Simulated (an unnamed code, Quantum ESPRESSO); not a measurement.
# Ca(100), 7 layers: vacuum level and surface dipole, part 3 of 6

How much energy does it take to lift an electron out of Ca(100), 7 layers, and how far do the settings matter?

Quantum ESPRESSO 7.5; plane-wave DFT, PBE, GBRV ultrasoft pseudopotentials; cross-check by the unnamed code with PAW datasets.

So far. Step 5 (Planar and running averages): Where the running mean is not flat inside, average.x's window, rounded to the grid, doesn't match the spacings there. Step 6 (Density by pp.x): The density integrates to 70.000 electrons, as the 70 of the input ask.

### Step 7. Projections on atomic orbitals

projwfc.x splits the states by atom and orbital; the spilling says how much the atomic basis misses.

Contents of pdos.in:

```
&projwfc
  prefix = 'scf'
  outdir = './out'
  filpdos = 'pdos'
  Emin = -6.166
  Emax = 5.834
  DeltaE = 0.1
  ngauss = 0
  degauss = 0.01
/
```

The run is started by

```console
$ OMP_NUM_THREADS=1 mpirun -n 4 projwfc.x -in pdos.in > pdos.out
```

The log of the run:

```text
[banner, memory and clock lines left out]
Program PROJWFC v.7.5 starts

          URL

     ./out/scf.save/

     IMPORTANT: XC functional enforced from input :
     Exchange-correlation= PBE
                           (   1   4   3   4   0   0   0)
     Any further DFT definition will be discarded
     Please, verify this is what you really want

     negative rho (up, down):  1.740E-05 0.000E+00

     Gaussian broadening (read from input): ngauss,degauss=   0    0.010000

     Calling projwave ....
     one sub-group per band group will be used

     linear algebra parallelized on   4 procs

  Problem Sizes
  natomwfc =           70
  nx       =           35
  nbnd     =           42
  nkstot   =           15
  npwx     =         3717
  nkb      =          126

     Atomic states used for projection
     (read from pseudopotential files):

     state #   1: atom   1 (Ca ), wfc  1 (l=0 m= 1)
     state #   2: atom   1 (Ca ), wfc  2 (l=1 m= 1)
     state #   3: atom   1 (Ca ), wfc  2 (l=1 m= 2)
     state #   4: atom   1 (Ca ), wfc  2 (l=1 m= 3)
     state #   5: atom   1 (Ca ), wfc  3 (l=0 m= 1)
     state #   6: atom   1 (Ca ), wfc  4 (l=2 m= 1)
     state #   7: atom   1 (Ca ), wfc  4 (l=2 m= 2)
     state #   8: atom   1 (Ca ), wfc  4 (l=2 m= 3)
     state #   9: atom   1 (Ca ), wfc  4 (l=2 m= 4)
     state #  10: atom   1 (Ca ), wfc  4 (l=2 m= 5)
     state #  11: atom   2 (Ca ), wfc  1 (l=0 m= 1)
     state #  12: atom   2 (Ca ), wfc  2 (l=1 m= 1)
     state #  13: atom   2 (Ca ), wfc  2 (l=1 m= 2)
     state #  14: atom   2 (Ca ), wfc  2 (l=1 m= 3)
     state #  15: atom   2 (Ca ), wfc  3 (l=0 m= 1)
     state #  16: atom   2 (Ca ), wfc  4 (l=2 m= 1)
     state #  17: atom   2 (Ca ), wfc  4 (l=2 m= 2)
     state #  18: atom   2 (Ca ), wfc  4 (l=2 m= 3)
     state #  19: atom   2 (Ca ), wfc  4 (l=2 m= 4)
     state #  20: atom   2 (Ca ), wfc  4 (l=2 m= 5)
     state #  21: atom   3 (Ca ), wfc  1 (l=0 m= 1)
     state #  22: atom   3 (Ca ), wfc  2 (l=1 m= 1)
     state #  23: atom   3 (Ca ), wfc  2 (l=1 m= 2)
     state #  24: atom   3 (Ca ), wfc  2 (l=1 m= 3)
     state #  25: atom   3 (Ca ), wfc  3 (l=0 m= 1)
     state #  26: atom   3 (Ca ), wfc  4 (l=2 m= 1)
     state #  27: atom   3 (Ca ), wfc  4 (l=2 m= 2)
     state #  28: atom   3 (Ca ), wfc  4 (l=2 m= 3)
     state #  29: atom   3 (Ca ), wfc  4 (l=2 m= 4)
     state #  30: atom   3 (Ca ), wfc  4 (l=2 m= 5)
     state #  31: atom   4 (Ca ), wfc  1 (l=0 m= 1)
     state #  32: atom   4 (Ca ), wfc  2 (l=1 m= 1)
     state #  33: atom   4 (Ca ), wfc  2 (l=1 m= 2)
     state #  34: atom   4 (Ca ), wfc  2 (l=1 m= 3)
     state #  35: atom   4 (Ca ), wfc  3 (l=0 m= 1)
     state #  36: atom   4 (Ca ), wfc  4 (l=2 m= 1)
     state #  37: atom   4 (Ca ), wfc  4 (l=2 m= 2)
     state #  38: atom   4 (Ca ), wfc  4 (l=2 m= 3)
     state #  39: atom   4 (Ca ), wfc  4 (l=2 m= 4)
     state #  40: atom   4 (Ca ), wfc  4 (l=2 m= 5)
     state #  41: atom   5 (Ca ), wfc  1 (l=0 m= 1)
     state #  42: atom   5 (Ca ), wfc  2 (l=1 m= 1)
     state #  43: atom   5 (Ca ), wfc  2 (l=1 m= 2)
     state #  44: atom   5 (Ca ), wfc  2 (l=1 m= 3)
     state #  45: atom   5 (Ca ), wfc  3 (l=0 m= 1)
     state #  46: atom   5 (Ca ), wfc  4 (l=2 m= 1)
     state #  47: atom   5 (Ca ), wfc  4 (l=2 m= 2)
     state #  48: atom   5 (Ca ), wfc  4 (l=2 m= 3)
     state #  49: atom   5 (Ca ), wfc  4 (l=2 m= 4)
     state #  50: atom   5 (Ca ), wfc  4 (l=2 m= 5)
     state #  51: atom   6 (Ca ), wfc  1 (l=0 m= 1)
     state #  52: atom   6 (Ca ), wfc  2 (l=1 m= 1)
     state #  53: atom   6 (Ca ), wfc  2 (l=1 m= 2)
     state #  54: atom   6 (Ca ), wfc  2 (l=1 m= 3)
     state #  55: atom   6 (Ca ), wfc  3 (l=0 m= 1)
     state #  56: atom   6 (Ca ), wfc  4 (l=2 m= 1)
     state #  57: atom   6 (Ca ), wfc  4 (l=2 m= 2)
     state #  58: atom   6 (Ca ), wfc  4 (l=2 m= 3)
     state #  59: atom   6 (Ca ), wfc  4 (l=2 m= 4)
     state #  60: atom   6 (Ca ), wfc  4 (l=2 m= 5)
     state #  61: atom   7 (Ca ), wfc  1 (l=0 m= 1)
     state #  62: atom   7 (Ca ), wfc  2 (l=1 m= 1)
     state #  63: atom   7 (Ca ), wfc  2 (l=1 m= 2)
     state #  64: atom   7 (Ca ), wfc  2 (l=1 m= 3)
     state #  65: atom   7 (Ca ), wfc  3 (l=0 m= 1)
     state #  66: atom   7 (Ca ), wfc  4 (l=2 m= 1)
     state #  67: atom   7 (Ca ), wfc  4 (l=2 m= 2)
     state #  68: atom   7 (Ca ), wfc  4 (l=2 m= 3)
     state #  69: atom   7 (Ca ), wfc  4 (l=2 m= 4)
     state #  70: atom   7 (Ca ), wfc  4 (l=2 m= 5)

[... projections of each state ...]
Lowdin Charges:

     Atom #   1: total charge =   9.7836, s =  3.1800,
     Atom #   1: total charge =   9.7836, p =  5.9910, pz=  1.9972, px=  1.9969, py=  1.9969,
     Atom #   1: total charge =   9.7836, d =  0.6126, dz2=  0.1178, dxz=  0.0792, dyz=  0.0792, dx2-y2=  0.1353, dxy=  0.2012,
     Atom #   2: total charge =   9.9036, s =  3.0659,
     Atom #   2: total charge =   9.9036, p =  5.9887, pz=  1.9962, px=  1.9963, py=  1.9963,
     Atom #   2: total charge =   9.9036, d =  0.8490, dz2=  0.2172, dxz=  0.1393, dyz=  0.1393, dx2-y2=  0.1449, dxy=  0.2083,
     Atom #   3: total charge =   9.8508, s =  3.0677,
     Atom #   3: total charge =   9.8508, p =  5.9893, pz=  1.9964, px=  1.9965, py=  1.9965,
     Atom #   3: total charge =   9.8508, d =  0.7938, dz2=  0.2106, dxz=  0.1257, dyz=  0.1257, dx2-y2=  0.1328, dxy=  0.1991,
     Atom #   4: total charge =   9.8484, s =  3.0697,
     Atom #   4: total charge =   9.8484, p =  5.9897, pz=  1.9966, px=  1.9965, py=  1.9965,
     Atom #   4: total charge =   9.8484, d =  0.7891, dz2=  0.2053, dxz=  0.1288, dyz=  0.1288, dx2-y2=  0.1278, dxy=  0.1984,
     Atom #   5: total charge =   9.8508, s =  3.0677,
     Atom #   5: total charge =   9.8508, p =  5.9893, pz=  1.9964, px=  1.9965, py=  1.9965,
     Atom #   5: total charge =   9.8508, d =  0.7938, dz2=  0.2106, dxz=  0.1257, dyz=  0.1257, dx2-y2=  0.1328, dxy=  0.1991,
     Atom #   6: total charge =   9.9036, s =  3.0659,
     Atom #   6: total charge =   9.9036, p =  5.9887, pz=  1.9962, px=  1.9963, py=  1.9963,
     Atom #   6: total charge =   9.9036, d =  0.8490, dz2=  0.2172, dxz=  0.1393, dyz=  0.1393, dx2-y2=  0.1449, dxy=  0.2083,
     Atom #   7: total charge =   9.7836, s =  3.1800,
     Atom #   7: total charge =   9.7836, p =  5.9910, pz=  1.9972, px=  1.9969, py=  1.9969,
     Atom #   7: total charge =   9.7836, d =  0.6126, dz2=  0.1178, dxz=  0.0792, dyz=  0.0792, dx2-y2=  0.1353, dxy=  0.2012,
     Spilling Parameter:   0.0154
```

Hardware: 4 MPI ranks of Arm Neoverse V2, shared host.

Numbers from this step:

- spilling of the projection: 0.0154

Projected DOS an atom over height of the atomic layer and energy from the Fermi level. Columns are the atomic layers from the bottom up.

Values in states/eV, 22 rows by 7 columns, each cell a mean:
```
2.15 1.72 1.42 1.51 1.42 1.72 2.15
0.91 0.92 0.91 0.92 0.91 0.92 0.91
0.75 0.91 0.89 0.86 0.89 0.91 0.75
0.77 0.75 0.68 0.69 0.68 0.75 0.77
0.67 0.73 0.66 0.64 0.66 0.73 0.67
0.48 0.45 0.46 0.50 0.46 0.45 0.48
0.54 0.41 0.46 0.49 0.46 0.41 0.54
0.39 0.40 0.46 0.36 0.46 0.40 0.39
0.26 0.25 0.23 0.25 0.23 0.25 0.26
0.22 0.31 0.26 0.33 0.26 0.31 0.22
0.10 0.20 0.16 0.12 0.16 0.20 0.10
0.02 0.05 0.07 0.07 0.07 0.05 0.02
0.00 0.00 0.00 0.00 0.00 0.00 0.00
0.00 0.00 0.00 0.00 0.00 0.00 0.00
0.00 0.00 0.00 0.00 0.00 0.00 0.00
0.00 0.00 0.00 0.00 0.00 0.00 0.00
0.00 0.00 0.00 0.00 0.00 0.00 0.00
0.00 0.00 0.00 0.00 0.00 0.00 0.00
0.00 0.00 0.00 0.00 0.00 0.00 0.00
0.00 0.00 0.00 0.00 0.00 0.00 0.00
0.00 0.00 0.00 0.00 0.00 0.00 0.00
0.00 0.00 0.00 0.00 0.00 0.00 0.00
```
Columns: height of the atomic layer (Å) from 8.23 to 24.5; rows upwards: energy from the Fermi level (eV) from -8.00 to 0.600.

The atomic orbitals miss 1.5 % of the occupied states; for empty states the projections can miss much more.

### Step 8. SCF with pw.x: open boundaries by the effective screening medium

Open boundaries by another road: assume_isolated = 'esm' with bc1, the slab centred on z = 0.

Contents of esm.in:

```
&control
  prefix = 'esm'
  outdir = './out'
  pseudo_dir = './pseudo'
  calculation = 'scf'
  tprnfor = .true.
/
&system
  ibrav = 0
  nat = 7
  ntyp = 1
  ecutwfc = 40
  ecutrho = 200
  occupations = 'smearing'
  smearing = 'mv'
  degauss = 0.02
  assume_isolated = 'esm'
  esm_bc = 'bc1'
/
&electrons
  conv_thr = 1e-07
  mixing_beta = 0.4
  electron_maxstep = 120
  mixing_mode = 'local-TF'
/
ATOMIC_SPECIES
  Ca  40.0780  ca_pbe_v1.uspp.F.UPF
CELL_PARAMETERS angstrom
  3.94565583902094 0.00000000000000 0.00000000000000
  0.00000000000000 3.94565583902094 0.00000000000000
  0.00000000000000 0.00000000000000 32.74000000000000
ATOMIC_POSITIONS crystal
  Ca  0.000000000000 0.000000000000 -0.248662008700
  Ca  0.500000000000 0.500000000000 -0.168121215800
  Ca  0.000000000000 0.000000000000 -0.085216860100
  Ca  0.500000000000 0.500000000000 0.000000000000
  Ca  0.000000000000 0.000000000000 0.085216860100
  Ca  0.500000000000 0.500000000000 0.168121215800
  Ca  0.000000000000 0.000000000000 0.248662008700
K_POINTS automatic
  8 8 1 0 0 0
```

The run is started by

```console
$ OMP_NUM_THREADS=1 mpirun -n 4 pw.x -nk 4 -in esm.in > esm.out
```

The log of the run:

```text
[banner, memory and clock lines left out]
Program PWSCF v.7.5 starts
[citation notice left out]

[...]
Message from routine setup:
[...]
bravais-lattice index     =            0
     lattice parameter (alat)  =       7.4562  a.u.
     unit-cell volume          =    3439.6454 (a.u.)^3
     number of atoms/cell      =            7
     number of atomic types    =            1
     number of electrons       =        70.00
     number of Kohn-Sham states=           42
     kinetic-energy cutoff     =      40.0000  Ry
     charge density cutoff     =     200.0000  Ry
     scf convergence threshold =      1.0E-07
     mixing beta               =       0.4000
     number of iterations used =            8  local-TF  mixing
     Exchange-correlation= SLA  PW   PBE  PBE
                           (   1   4   3   4   0   0   0)

     Effective Screening Medium Method
     Boundary Conditions: Vacuum-Slab-Vacuum
     total charge in unit cell        =   0.0000
     grid points for fit at edges     =        4

[...]
PseudoPot. # 1 for Ca read from file:
     ./pseudo/ca_pbe_v1.uspp.F.UPF
     Pseudo is Ultrasoft + core correction, Zval = 10.0
     Generated by new atomic code, or converted to UPF format
     Using radial grid of  845 points,  6 beta functions with:
                l(1) =   0
                l(2) =   0
                l(3) =   1
                l(4) =   1
                l(5) =   2
                l(6) =   2
     Q(r) pseudized with  8 coefficients,  rinner =    1.500   1.500   1.500
                                                       1.500   1.500

     atomic species   valence    mass     pseudopotential
     Ca               10.00    40.07800     Ca( 1.00)

     16 Sym. Ops., with inversion, found

[...]
number of k points=    15  Marzari-Vanderbilt smearing, width (Ry)=  0.0200
[...]
Dense  grid:   164307 G-vectors     FFT dimensions: (  36,  36, 288)

     Smooth grid:   117397 G-vectors     FFT dimensions: (  32,  32, 250)

     Initial potential from superposition of free atoms

     starting charge      69.9618, renormalised to      70.0000

     negative rho (up, down):  2.190E-05 0.000E+00
     Starting wfcs are   70 randomized atomic wfcs

     Self-consistent Calculation

     iteration #  1     ecut=    40.00 Ry     beta= 0.40
     Davidson diagonalization with overlap
     ethr =  1.00E-02,  avg # of iterations =  1.0

     Threshold (ethr) on eigenvalues was too large:
     Diagonalizing with lowered threshold

     Davidson diagonalization with overlap
     ethr =  6.70E-04,  avg # of iterations = 12.3

     total energy              =    -524.38705255 Ry
     estimated scf accuracy    <       0.65493511 Ry

     iteration #  2     ecut=    40.00 Ry     beta= 0.40
[...]
total energy              =    -524.26061007 Ry
     estimated scf accuracy    <       0.55636143 Ry

     iteration #  3     ecut=    40.00 Ry     beta= 0.40
[...]
c_bands:  1 eigenvalues not converged
[...]
total energy              =    -524.32558426 Ry
     estimated scf accuracy    <       0.07622645 Ry

     iteration #  4     ecut=    40.00 Ry     beta= 0.40
[...]
c_bands:  2 eigenvalues not converged
     c_bands:  3 eigenvalues not converged
     c_bands:  2 eigenvalues not converged
     c_bands:  2 eigenvalues not converged
[...]
total energy              =    -524.38660415 Ry
     estimated scf accuracy    <       0.18882765 Ry

     iteration #  5     ecut=    40.00 Ry     beta= 0.40
[...]
c_bands:  1 eigenvalues not converged
[...]
total energy              =    -524.40775433 Ry
     estimated scf accuracy    <       0.02668907 Ry

     iteration #  6     ecut=    40.00 Ry     beta= 0.40
[...]
c_bands:  1 eigenvalues not converged
     c_bands:  3 eigenvalues not converged
[...]
total energy              =    -524.41023865 Ry
     estimated scf accuracy    <       0.04318009 Ry

[...]
iteration # 26     ecut=    40.00 Ry     beta= 0.40
[...]
c_bands:  2 eigenvalues not converged
[...]
negative rho (up, down):  2.982E-05 0.000E+00

[...]
total energy              =    -524.41037126 Ry
     estimated scf accuracy    <       0.00000445 Ry

     iteration # 27     ecut=    40.00 Ry     beta= 0.40
[...]
negative rho (up, down):  4.141E-05 0.000E+00

[...]
total energy              =    -524.41035814 Ry
     estimated scf accuracy    <       0.00000290 Ry

     iteration # 28     ecut=    40.00 Ry     beta= 0.40
[...]
negative rho (up, down):  2.160E-05 0.000E+00

[...]
total energy              =    -524.41037464 Ry
     estimated scf accuracy    <       0.00000046 Ry

     iteration # 29     ecut=    40.00 Ry     beta= 0.40
[...]
negative rho (up, down):  1.739E-05 0.000E+00

[...]
End of self-consistent calculation

          k = 0.0000 0.0000 0.0000 ( 14797 PWs)   bands (ev):

   -45.3593 -45.3593 -44.8516 -44.8151 -44.8142 -44.6861 -44.6861 -26.3808
   -26.3808 -26.2750 -26.2750 -26.2750 -26.2750 -25.8618 -25.8103 -25.8065
   -25.8065 -25.7795 -25.7652 -25.7652 -25.7590 -25.7590 -25.6730 -25.6721
   -25.6367 -25.6367 -25.6366 -25.6366  -6.6679  -6.4323  -5.9939  -5.4033
    -4.7088  -3.9996  -3.4271  -2.2460  -2.2262  -2.1890  -2.1241  -1.8920
    -1.5631  -1.5560

          k = 0.0000 0.1250 0.0000 ( 14765 PWs)   bands (ev):

   -45.3587 -45.3587 -44.8509 -44.8144 -44.8137 -44.6856 -44.6856 -26.3799
   -26.3799 -26.2846 -26.2846 -26.2741 -26.2741 -25.8591 -25.8256 -25.8049
   -25.7989 -25.7880 -25.7704 -25.7674 -25.7641 -25.7588 -25.6718 -25.6715
   -25.6457 -25.6456 -25.6361 -25.6361  -6.4954  -6.2631  -5.8306  -5.2471
    -4.5602  -3.8591  -3.2887  -2.2217  -2.1899  -2.1344  -2.1332  -1.9245
    -1.6294  -1.5829

[...]
the Fermi energy is    -2.7521 ev

!    total energy              =    -524.41038065 Ry
     estimated scf accuracy    <       0.00000004 Ry
     smearing contrib. (-TS)   =      -0.00283735 Ry
     internal energy E=F+TS    =    -524.40754330 Ry

     The total energy is F=E-TS. E is the sum of the following terms:
     one-electron contribution =   12960.06974692 Ry
     hartree contribution      =   -6497.98027839 Ry
     xc contribution           =     -82.35437638 Ry
     ewald contribution        =   -6904.14263545 Ry

     convergence has been achieved in  29 iterations

     negative rho (up, down):  1.739E-05 0.000E+00

     Forces acting on atoms (cartesian axes, Ry/au):

     atom    1 type  1   force =     0.00000000    0.00000000   -0.00056655
     atom    2 type  1   force =     0.00000000    0.00000000    0.00085722
     atom    3 type  1   force =     0.00000000    0.00000000    0.00209281
     atom    4 type  1   force =     0.00000000    0.00000000    0.00000000
     atom    5 type  1   force =     0.00000000    0.00000000   -0.00209281
     atom    6 type  1   force =     0.00000000    0.00000000   -0.00085722
     atom    7 type  1   force =     0.00000000    0.00000000    0.00056655

     Total force =     0.003297     Total SCF correction =     0.000433
     SCF correction compared to forces is large: reduce conv_thr to get better values

[...]
```

Hardware: 4 MPI ranks.

Read from the output:

| Property | Result |
| --- | --- |
| Fermi energy | -2.752 eV |
| vacuum line at the lower end of the cell, over the Fermi level | 2.752 eV |
| vacuum line at the upper end of the cell, over the Fermi level | 2.752 eV |

The potential energy, planar mean oscillates, so the rows of the table below give means over windows of 2.72 Å about each position, cut where the curve ends. Its maxima inside the range that stand out by 2 % of the span (Å: eV): -6.8: 0.387, -4.2: 0.520, -1.4: 0.738, 1.4: 0.738, 4.2: 0.520, 6.8: 0.387. Its minima: -8.2: -9.52, -5.5: -9.11, -2.8: -9.18, 0.0: -9.30, 2.8: -9.18, 5.5: -9.11, 8.2: -9.52.

Electrostatic potential energy of an electron; zero at the Fermi level. Table of potential energy, planar mean by z; means over each step:

| z (Å) | potential energy, planar mean (eV) |
| --- | --- |
| -15.01 | 2.75 |
| -12.29 | 2.72 |
| -9.57 | -0.476 |
| -6.85 | -3.75 |
| -4.13 | -3.38 |
| -1.41 | -3.07 |
| 1.31 | -3.08 |
| 4.03 | -3.39 |
| 6.75 | -3.73 |
| 9.47 | -0.918 |
| 12.19 | 2.72 |
| 14.91 | 2.75 |

The vacuum levels are read from the outermost 0.7 Å of the cell on either side.

The run needed 29 iterations to bring the estimated error under 1e-07 Ry; the largest force on any atom, held or free, is 0.05 eV/Å.

The upper level is 2.752 eV against 2.751 eV from the periodic run.

(Part 3 of 6 ends here.)

[Logs are printed without paths, hosts, clocks, repeated set-up lines and the standing remarks that a program may print on its own settings, such as how far it seeks lower states.]

[Hosts, paths, dates, database ids (printed as entryN), source tags and the programs' standing remarks are cut or masked in the printed files.]

[Maps of the electrostatic potential energy from the unnamed code leave out the sawtooth potential of an applied field or a dipole correction, so their vacuum need not be flat; planar profiles and work functions include it.]
